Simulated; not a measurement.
# 5-layer 2H-MoSSe (2H stacking) in a perpendicular field

Aim: how the 5-layer 2H-MoSSe (2H stacking) screens a field along its normal, and what the field does to its bands. A positive field points along +c.

Main program and level: unnamed code; plane-wave DFT, PBE-D3(BJ), built-in PAW.

Report form: the programs' logs are mostly left out.

### Step 1. Starting point

The cell holds 15 atoms: 5 Se, 5 Mo and 5 S. Cell: a = 3.250 Å, b = 3.250 Å, c = 89.365 Å, α = 90.0°, β = 90.0°, γ = 120.0°. Regions: layer 1: 2H-MoSSe, 3 atoms (1 Se, 1 Mo and 1 S); layer 2: 2H-MoSSe, 3 atoms (1 Se, 1 Mo and 1 S); layer 3: 2H-MoSSe, 3 atoms (1 Se, 1 Mo and 1 S); layer 4: 2H-MoSSe, 3 atoms (1 Se, 1 Mo and 1 S); layer 5: 2H-MoSSe, 3 atoms (1 Se, 1 Mo and 1 S). Vacuum lies along c.

### Step 2. Relaxation

The starting cell is a guess, so the in-plane lattice and the atoms are relaxed first, with the slab cut off from its images along the normal.

input.yaml reads:

```yaml
crystal:
  lattice:
    - [3.25, 0.0, 0.0]
    - [-1.625, 2.8145825623, 0.0]
    - [0.0, 0.0, 89.3653568904]
  atoms:
    - { symbol: Se, position: [0.3333333333, 0.6666666667, 0.3368195579] }
    - { symbol: Mo, position: [0.0, 0.0, 0.3570558724] }
    - { symbol: S, position: [0.3333333333, 0.6666666667, 0.3747880895] }
    - { symbol: Se, position: [0.0, 0.0, 0.408917646] }
    - { symbol: Mo, position: [0.3333333333, 0.6666666667, 0.4291539605] }
    - { symbol: S, position: [0.0, 0.0, 0.4468861776] }
    - { symbol: Se, position: [0.3333333333, 0.6666666667, 0.4810157342] }
    - { symbol: Mo, position: [0.0, 0.0, 0.5012520487] }
    - { symbol: S, position: [0.3333333333, 0.6666666667, 0.5189842658] }
    - { symbol: Se, position: [0.0, 0.0, 0.5531138224] }
    - { symbol: Mo, position: [0.3333333333, 0.6666666667, 0.5733501368] }
    - { symbol: S, position: [0.0, 0.0, 0.591082354] }
    - { symbol: Se, position: [0.3333333333, 0.6666666667, 0.6252119105] }
    - { symbol: Mo, position: [0.0, 0.0, 0.645448225] }
    - { symbol: S, position: [0.3333333333, 0.6666666667, 0.6631804421] }
  periodic: [true, true, false]
kpoints:
  mp_grid: { grid: [12, 12, 1] }
hamiltonian:
  xc: pbe
  dispersion: d3bj
scf:
  occupations: { method: fermi_dirac, width: 0.05 }
  convergence: { dr2_threshold: 1.0e-09 }
relax:
  f_tol: 0.004
  max_steps: 90
  cell: {}
output:
  write_potential: true
  write_density: true
  volumetric_format: npy
```

On the command line:

```bash
$ dft run input.yaml --threads 4 --pin off --max-ram 16384MiB --backend cpu --events-out ev --progress --plain --runs-dir out
```

The job ended after 20 min (4 threads of Arm Neoverse V1, shared host; peak memory 2.7 GiB; 78 min of CPU time).

Step by step:

```tsv
step	energy less that of the first step (eV)	largest force component (eV/Å)	volume (Å³)
1	0.0000	1.5128	817.46
2	0.0675	2.3425	799.66
3	-0.6478	0.3128	795.30
4	-0.6758	0.1118	802.02
5	-0.7008	0.0341	798.91
6	-0.7146	0.0638	797.93
7	-0.7020	0.0969	799.08
8	-0.7170	0.0062	798.96
9	-0.7172	0.0038	799.11
10	-0.7170	0.0082	799.08
11	-0.7172	0.0009	799.01
12*	-0.7164	0.0009	799.01
```

Relaxation steps marked * repeat the geometry before them on a plane-wave basis chosen anew for their cell, so energy and pressure can jump there. Relaxation steps 2, 7, 10 were tried and not accepted.

Forces are held to the 6 operations that the run works with; a distortion that breaks them can't arise in this run.

```tsv
cell as run	before	after	change
a (Å)	3.250	3.213	-1.1 %
b (Å)	3.250	3.213	-1.1 %
```

The atoms that moved most (Å, along periodic axes as changes of fractional coordinates times the final cell, across vacuum about the mean position):

```tsv
atom	dx	dy	dz	length
Se1	0.000	0.000	0.564	0.564
S15	0.000	0.000	-0.560	0.560
Mo14	0.000	0.000	-0.509	0.509
Mo2	0.000	0.000	0.468	0.468
S3	0.000	0.000	0.415	0.415
Se13	0.000	0.000	-0.409	0.409
Se4	0.000	0.000	0.329	0.329
S12	0.000	0.000	-0.309	0.309
```

This step gave:

- energy at zero smearing: -56653.6556 eV

The lattice constant a goes from 3.250 to 3.213 Å.

### Step 3. Single point, field 0, start network

A sawtooth potential applies the field, turning back in the middle of the vacuum. With the dipole correction the typed value is the field outside the slab. The induced dipole is small, so the SCF threshold is tight.

The cell differs from the one that the last finished run ended in (c 89.365 → 46.041 Å).

input.yaml reads:

```yaml
crystal:
  lattice:
    - [3.2131115042, 0.0, 0.0]
    - [-1.6065557521, 2.7826361878, 0.0]
    - [0.0, 0.0, 46.0410896773]
  atoms:
    - { symbol: Se, position: [0.3333333333, 0.6666666667, 0.1954775628] }
    - { symbol: Mo, position: [0.0, 0.0, 0.2326582278] }
    - { symbol: S, position: [0.3333333333, 0.6666666667, 0.2659426] }
    - { symbol: Se, position: [0.0, 0.0, 0.330313415] }
    - { symbol: Mo, position: [0.3333333333, 0.6666666667, 0.3674567315] }
    - { symbol: S, position: [0.0, 0.0, 0.4007014269] }
    - { symbol: Se, position: [0.3333333333, 0.6666666667, 0.4650080524] }
    - { symbol: Mo, position: [0.0, 0.0, 0.5021448923] }
    - { symbol: S, position: [0.3333333333, 0.6666666667, 0.5353866003] }
    - { symbol: Se, position: [0.0, 0.0, 0.5996797293] }
    - { symbol: Mo, position: [0.3333333333, 0.6666666667, 0.6368204848] }
    - { symbol: S, position: [0.0, 0.0, 0.6700370738] }
    - { symbol: Se, position: [0.3333333333, 0.6666666667, 0.7341046589] }
    - { symbol: Mo, position: [0.0, 0.0, 0.7712155013] }
    - { symbol: S, position: [0.3333333333, 0.6666666667, 0.8045224372] }
kpoints:
  mp_grid: { grid: [18, 18, 1] }
  band_path:
    path: [[0, 0, 0], [0.5, 0, 0], [0.33333333, 0.33333333, 0], [0, 0, 0]]
    npoints: 16
hamiltonian:
  xc: pbe
  dispersion: d3bj
scf:
  occupations: { method: fermi_dirac, width: 0.02585 }
  convergence: { dr2_threshold: 1.0e-10 }
efield:
  axis: 3
  dipole_correction: true
  ramp_position: 0.97
  ramp_width: 0.06
  amplitude: 0
output:
  dos: { projected: true, e_range: [-6, 5] }
  write_potential: true
  write_density: true
  volumetric_format: npy
  elf: true
```

Run time: 2.7 min. Hardware: 4 threads; peak memory 2.5 GiB; 11 min of CPU time.

Numbers from this step:

```yaml
energy_at_zero_smearing: -56653.6583 eV
work_function_upper_face: 5.804 eV
work_function_lower_face: 3.656 eV
dipole_along_the_normal: -0.1061 e·Å
step_between_the_vacuum_levels: 2.148 eV
```

Running mean over a fixed 2.7 Å (it still follows the layers) of the planar mean; the ramp of the sawtooth is left out. Table of electron's electrostatic potential energy less the Fermi level by z:

```tsv
z (Å)	electron's electrostatic potential energy less the Fermi level (eV)
4	3.66
5	3.65
6	3.60
7	2.59
8	-1.01
9	-5.52
10	-11.1
11	-11.9
12	-8.58
13	-2.61
14	-1.31
15	-3.91
16	-10.3
17	-11.4
18	-9.77
19	-2.92
20	-1.07
21	-2.69
22	-9.06
23	-10.9
24	-10.6
25	-3.57
26	-0.971
27	-1.71
28	-7.44
29	-10.5
30	-10.9
31	-4.54
32	-0.917
33	-0.814
34	-5.61
35	-9.91
36	-10.5
37	-5.42
38	0.427
39	4.90
40	5.77
41	5.80
42	5.80
```

The density of states has structure finer than the step of the table below, so its rows give means over 0.25 eV, whole bins alone (the curve runs from -6 to 1.99 eV). Peaks (eV: height): -4.510: 19.7, -3.220: 19.9, -2.030: 19.9, 1.550: 21.2, 1.720: 19.7, 1.910: 20.7, 1.970: 21.5.

Density of states against energy, zero at the Fermi level; means over each step:

energy (eV), density of states (states/eV a cell) and a bar:
```
    -5.75        9.3 ##################
    -5.50       11.1 #####################
    -5.25       11.2 #####################
    -5.00       10.8 #####################
    -4.75       11.7 ######################
    -4.50       12.5 ########################
    -4.25       11.8 #######################
    -4.00       14.6 ############################
    -3.75       11.6 ######################
    -3.50       12.1 #######################
    -3.25       14.6 ############################
    -3.00       12.9 #########################
    -2.75       12.1 #######################
    -2.50       13.2 ##########################
    -2.25       12.9 #########################
    -2.00       12.5 ########################
    -1.75       12.7 #########################
    -1.50        9.4 ##################
    -1.25        8.1 ###############
    -1.00        5.3 #########
    -0.75        5.3 #########
    -0.50        3.0 ####
    -0.25        0.9 
     0.00        0.9 
     0.25        3.6 ######
     0.50        5.2 #########
     0.75        8.7 ################
     1.00       11.1 #####################
     1.25       13.7 ###########################
     1.50       15.1 ##############################
     1.75       15.3 ##############################
```

Projected DOS per atom over height of the atomic layer and energy from the Fermi level. Layers: Se Mo S Se Mo S Se Mo S Se Mo S Se Mo S from below.

Ten even steps from '0' (0.00 states/eV) to '9' (2.93 states/eV), each cell a mean:
```
131252262292171
142272292171010
272281171030000
291161020000000
271010000000000
010000000000000
000000000000030
000000000020163
000000020152111
000031162131332
030152121332433
152221332432312
221332433323132
332433312122122
433212132132344
322132122243122
132232344222334
233233222233111
333223333212111
222333112111344
334111111223321
111111233333210
```
Columns: height of the atomic layer (Å) from 9 to 37.0 (not evenly spaced); rows upwards: energy from the Fermi level (eV) from -5.96 to 1.96.

Electronic bands along the path, in eV, zero at the Fermi level:

```tsv
point	band 87	band 88	band 89	band 90	band 91	band 92	band 93	band 94
Γ	-0.84	-0.61	-0.35	0.06	1.26	1.26	1.61	1.61
halfway	-1.57	-1.54	-1.27	-0.88	0.29	0.75	0.77	1.06
M	-1.33	-1.31	-0.86	-0.83	0.60	0.96	0.97	1.26
halfway	-1.49	-1.19	-0.88	-0.42	0.47	0.83	1.13	1.28
K	-1.25	-0.95	-0.65	-0.20	0.09	0.45	0.75	0.98
halfway	-1.56	-1.35	-1.25	-0.79	0.02	0.44	0.72	0.78
Γ	-0.84	-0.61	-0.35	0.06	1.26	1.26	1.61	1.61
```

Electrostatic potential energy in the ca plane at fractional y = 0.667, with atoms of Se and S and Mo within 0.2 Å of it. With pseudopotentials it is smooth inside the atoms' cores, unlike the true potential.

Values in eV, 5 rows by 16 columns, each cell a mean:
```
 12  12  11  11  11  11   9   7  -3  -5   8  10   8  -4   5   6
 12  12  11  11  11  11   7   0   1   0   2   9   9   2   2  -4
 12  12  11  11  11  11  -3  -9   1   1 -27  -2  10   8 -17 -36
 12  12  11  11  11  11  -4  -5   0  -1 -28  -5  10   8 -21 -39
 12  12  11  11  11  11   3  -7   2   2  -8   6   9   5  -4 -17
```
Columns run along c (16.0 Å, from fractional 0.04 to 0.39 of the cell; values clipped at the 3rd and 97th percentile), rows up along a (3.2 Å). Atoms in or near the plane, at fractional coordinates: Se at (0.20, 0.33), S at (0.27, 0.33), Mo at (0.37, 0.33).

Valence density in the ca plane at fractional y = 0.667, with atoms of Se and S and Mo within 0.2 Å of it. It is the smooth field of the valence electrons, not physical close to the nuclei.

Ten steps, logarithmic in the rise over the least value, from '0' (0 e/Å³) to '9' (26 e/Å³), each cell a mean:
```
00000000000000011112321111000011222111112221
00000000000000011112321110000011222111112221
00000000000001122212222221100001122122222211
00000000000012355321112333210000111345532110
00000000000013698421113323320000012466642100
00000000000013799521113323320000012467652100
00000000000012465321112333210000111356532110
00000000000001222211222222100001121223222211
```
Columns run along c (16.0 Å, from fractional 0.08 to 0.42 of the cell), rows up along a (3.2 Å). Atoms in or near the plane, at fractional coordinates: Se at (0.20, 0.33), S at (0.27, 0.33), Mo at (0.37, 0.33).

ELF in the ca plane at fractional y = 0.667, with atoms of Se and S and Mo within 0.2 Å of it. It is the smooth field of the valence electrons, not physical close to the nuclei.

Ten even steps from '0' (0.00) to '9' (0.93), each cell a mean:
```
00000000000000000123332233123321015777753224
00000000000000000122321233112210015777764224
00000000000000024567764222257764103667642222
00000000000001368887777422588898501234424664
00000000000002579985357423673389810012237667
00000000000002579984257423662289810012247657
00000000000001368987677422687799500234325775
00000000000000135777775222368875202566632332
```
Columns run along c (16.0 Å, from fractional 0.04 to 0.39 of the cell), rows up along a (3.2 Å). Atoms in or near the plane, at fractional coordinates: Se at (0.20, 0.33), S at (0.27, 0.33), Mo at (0.37, 0.33).

The work function of the upper face is 5.80 eV.

### Step 4. Atoms held, field 0.1 V/Å

input.yaml: that of step 3 with these lines changed.

```diff
@@ -37,5 +37,4 @@
   ramp_width: 0.06
-  amplitude: 0
+  amplitude: 0.1
 output:
-  dos: { projected: true, e_range: [-6, 5] }
   write_potential: true
@@ -43,2 +42 @@
   volumetric_format: npy
-  elf: true
```

Wall time 3.9 min (4 threads); peak memory 2.2 GiB.

The dipole is 0.0421 e·Å, 0.148 e·Å from its value without field.

### Step 5. Single point, field -0.1 V/Å

input.yaml: that of step 4 with these lines changed.

```diff
@@ -37,3 +37,3 @@
   ramp_width: 0.06
-  amplitude: 0.1
+  amplitude: -0.1
 output:
```

The job ended after 3.5 min (4 threads; peak memory 2.2 GiB; 14 min of CPU time).

The dipole is -0.254 e·Å, -0.148 e·Å from its value without field.

### Step 6. Single point, field 0.2 V/Å

input.yaml: that of step 5 with these lines changed.

```diff
@@ -37,3 +37,3 @@
   ramp_width: 0.06
-  amplitude: -0.1
+  amplitude: 0.2
 output:
```

The job ended after 3.4 min (4 threads; peak memory 2.2 GiB; 13 min of CPU time).

The dipole is 0.191 e·Å, 0.297 e·Å from its value without field.

### Step 7. Single point, field 0.3 V/Å

input.yaml: that of step 6 with these lines changed.

```diff
@@ -37,3 +37,3 @@
   ramp_width: 0.06
-  amplitude: 0.2
+  amplitude: 0.3
 output:
```

Run time: 3.9 min. Hardware: 4 threads; peak memory 2.2 GiB; 15 min of CPU time.

The dipole is 0.339 e·Å, 0.445 e·Å from its value without field.

### Step 8. Response, atoms held

This step: plane-wave DFT, PBE-D3(BJ), built-in PAW; response to a field along the normal, atoms held.

The dipoles give the slope, and the difference of two potentials shows where the field is screened.

Numbers from this step:

```
equivalent conductor thickness p/(ε₀AE) : 29.98 Å
distance between the outer atoms        : 28.04 Å
```

Dipole of the cell against applied field:

```tsv
applied field (V/Å)	dipole of the cell (e·Å)
-0.100	-0.254
0.000	-0.106
0.100	0.0421
0.200	0.191
0.300	0.339
```

Local field over the applied field, running mean. From the potentials at -0.1 and 0.1 V/Å; running mean over 2.8 Å. Local field over applied field against z:

z (Å), local field over applied field and a bar from the least value:
```
        5      0.993 ##############################
        6      0.950 #############################
        7      0.755 #######################
        8      0.434 #############
        9      0.145 #####
       10      0.029 #
       11      0.017 #
       12      0.020 #
       13      0.032 #
       14      0.030 #
       15      0.015 #
       16      0.003 
       17      0.001 
       18     -0.002 
       19     -0.006 
       20     -0.007 
       21     -0.005 
       22     -0.002 
       23     -0.001 
       24     -0.003 
       25     -0.007 
       26     -0.011 
       27     -0.009 
       28     -0.003 
       29     -0.001 
       30      0.005 
       31      0.034 #
       32      0.061 ##
       33      0.058 ##
       34      0.035 #
       35      0.022 #
       36      0.046 ##
       37      0.177 ######
       38      0.477 ###############
       39      0.788 ########################
       40      0.961 #############################
       41      0.995 ##############################
```

The induced electron density oscillates, so the rows of the table below give means over windows of 1 Å about each position, cut where the curve ends. Its maxima inside the range that stand out by 2 % of the span (Å: e/Å³ per V/Å): 7.9: 0.00366, 10.6: 0.00118, 11.7: -2.8e-5, 14.2: 2.8e-4, 16.8: 1.4e-4, 28.9: 1.7e-4, 29.6: 3.4e-4, 30.8: 1.1e-4, 32.7: 4.1e-4, 33.7: 5.5e-4, 35.1: 6.4e-4, 36.0: 8.9e-4, 37.1: -6.4e-4. Its minima: 10.1: -0.00100, 11.2: -3.4e-4, 12.9: -2.7e-4, 16.3: -1.1e-4, 28.5: -1.1e-4, 29.4: -1.5e-4, 30.4: -3.5e-4, 31.5: -7.6e-4, 33.1: 2.0e-4, 34.7: -6.8e-4, 35.4: -4.7e-4, 36.8: -0.00106, 38.0: -0.00371.

Electrons, planar mean, per unit field. Induced electron density against z; means over each step:

```tsv
z (Å)	induced electron density (e/Å³ per V/Å)
5	2.9e-5
6	2.4e-4
7	0.00144
8	0.00298
9	8.6e-4
10	-4.1e-4
11	3.4e-4
12	-7.1e-5
13	-1.8e-4
14	2.0e-4
15	1.1e-4
16	-4.7e-5
17	5.0e-5
18	1.2e-5
19	3.4e-5
20	-3.6e-6
21	-3.9e-5
22	-5.6e-6
23	3.5e-6
24	6.4e-6
25	4.7e-5
26	1.8e-5
27	-4.6e-5
28	-5.3e-5
29	3.6e-6
30	-3.8e-5
31	-2.2e-4
32	-2.7e-4
33	3.1e-4
34	1.6e-4
35	-1.0e-4
36	1.7e-4
37	-9.5e-4
38	-0.00306
39	-0.00122
40	-1.8e-4
41	-2.1e-5
```

By hand: between -0.1 and 0.1 V/Å the dipole changes by 0.2962 e·Å, a slope of 1.481 e·Å²/V. A perfect conductor of thickness t has p = ε₀AEt, so t = 180.95 × 1.481 / 8.941 = 29.98 Å (e/ε₀ = 180.95 V·Å, A in Å²).

The induced dipole is that of a conductor 29.98 Å thick.

### Step 9. What came out

* gap without field: none
* work function, upper face: 5.80 eV
* step between the vacuum levels: 2.15 eV
* equivalent conductor thickness, atoms held: 30.0 Å

What this shows: The induced dipole equals that of a perfect conductor 29.98 Å thick, while the outer atoms lie 28.04 Å apart. The two faces differ: the vacuum level above lies 2.15 eV higher than the one below. There is no gap over 0.03 eV, with or without the field. The main runs have no spin polarisation; a magnetic state could lie lower and would change these results. Spin-orbit coupling is left out, which matters for the bands of elements this heavy.

[Logs are printed without paths, hosts, clocks, repeated set-up lines and the standing remarks that a program may print on its own settings, such as how far it seeks lower states.]

[Hosts, paths, dates, database ids (printed as entryN), source tags and the programs' standing remarks are cut or masked in the printed files.]

[Maps of the electrostatic potential energy from the program leave out the sawtooth potential of an applied field or a dipole correction, so their vacuum need not be flat; planar profiles and work functions include it.]
